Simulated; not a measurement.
## LiY (built on the sites of a database entry of LiIn), mode at q = (0, -0.5, -0.5) of 60.6i cm⁻¹, pattern of space group no. 62: energy from the parent against largest atomic shift, fitted and tested on a withheld row

System: LiY (built on the sites of a database entry of LiIn), mode at q = (0, -0.5, -0.5) of 60.6i cm⁻¹, pattern of space group no. 62, 4 Li and 4 Y in the cell. Cell as run: a = 5.224, b = 5.224, c = 7.388 Å, angles 90.0, 90.0, 90.0°, 8 atoms. From the study “What LiY (built on the sites of a database entry of LiIn) distorts into”.

Method: DFT PBEsol, scalar-relativistic, plane waves, PAW. Settings shared by all rows: cutoff 420 eV, Methfessel-Paxton occupations, smearing width 0.2 eV. Each path keeps the symmetry of its pattern, so a lower phase may lie along a pattern not tried. The starting cell was built on a prototype and not taken from a measurement, so the phase need not exist.

Computed values, one withheld:

```csv
largest atomic shift (Å),energy from the parent (meV/atom)
0,0.00
0.04,-0.51
0.08,-2.00
0.14,-5.92
0.22,-13.51
0.32,-23.67
0.45,?
0.6,-18.70
```

**Question.** Fit the rows given and predict the energy from the parent at largest atomic shift = 0.45 Å.

**Law.** Measured from the parent, where it is zero, the energy is expanded in even powers of the amplitude, as for a mode whose two signs are alike. In symbols, E = c2 u² + c4 u⁴ + c6 u⁶, with energy from the parent in meV/atom.

**Fit.** Least squares on 6 rows gives c2 = -323.155, c4 = 954.946 and c6 = -559.954.

```csv
largest atomic shift (Å),computed,fit,computed − fit
0.04,-0.51,-0.515,0.005
0.08,-2.00,-2.029,0.029
0.14,-5.92,-5.971,0.051
0.22,-13.51,-13.467,-0.043
0.32,-23.67,-23.679,0.009
0.6,-18.70,-18.700,0.000
```

The quadratic term is negative, so the parent is unstable along this mode; the fit's minimum lies at u = 0.455 Å, 30.9 meV/atom down.

**Prediction.** At largest atomic shift = 0.45 Å the law predicts -30.930 meV/atom. The computed value is -29.55 meV/atom, 1.380 above the prediction (4.5 % of it). The row lies between fitted rows, so this is an interpolation. The miss is 46 times the rms residual of the fit, 0.030.

So the prediction fails: the law follows the fitted rows but not this one.

Measured cost of this study's runs, whether or not they are used above (LiY, cutoff 420 eV), all on 4 threads of Arm Neoverse V1, shared host:

| run | level | atoms | k-mesh | q-mesh | runs | wall time |
| --- | --- | --- | --- | --- | --- | --- |
| SCF | PBEsol | 4 | 4×4×4 | – | 1 | 1 s |
| cell relaxation | PBEsol | 4 | 10×10×10 | – | 2 | 3.1 to 7.8 s each |
| cell relaxation | PBEsol, spin-orbit | 4 | 10×10×10 | – | 1 | 11 s |
| cell relaxation | PBEsol | 4 | 12×12×12 | – | 1 | 6.1 s |
| DFPT phonons | PBEsol | 4 | 12×12×12 | – | 1 | 27 s |
| DFPT phonons | PBEsol | 4 | 12×12×12 | 4×4×4 | 1 | 14 min |
| SCF | PBEsol | 8 | 8×8×6 | – | 17 | 6.4 to 48 s each |
| cell relaxation | PBEsol | 8 | 8×8×6 | – | 2 | 22 to 85 s each |
| DFPT phonons | PBEsol | 8 | 8×8×6 | – | 1 | 4 min |

[Logs are printed without paths, hosts, clocks, repeated set-up lines and the standing remarks that a program may print on its own settings, such as how far it seeks lower states.]

[Hosts, paths, dates, database ids (printed as entryN), source tags and the programs' standing remarks are cut or masked in the printed files.]
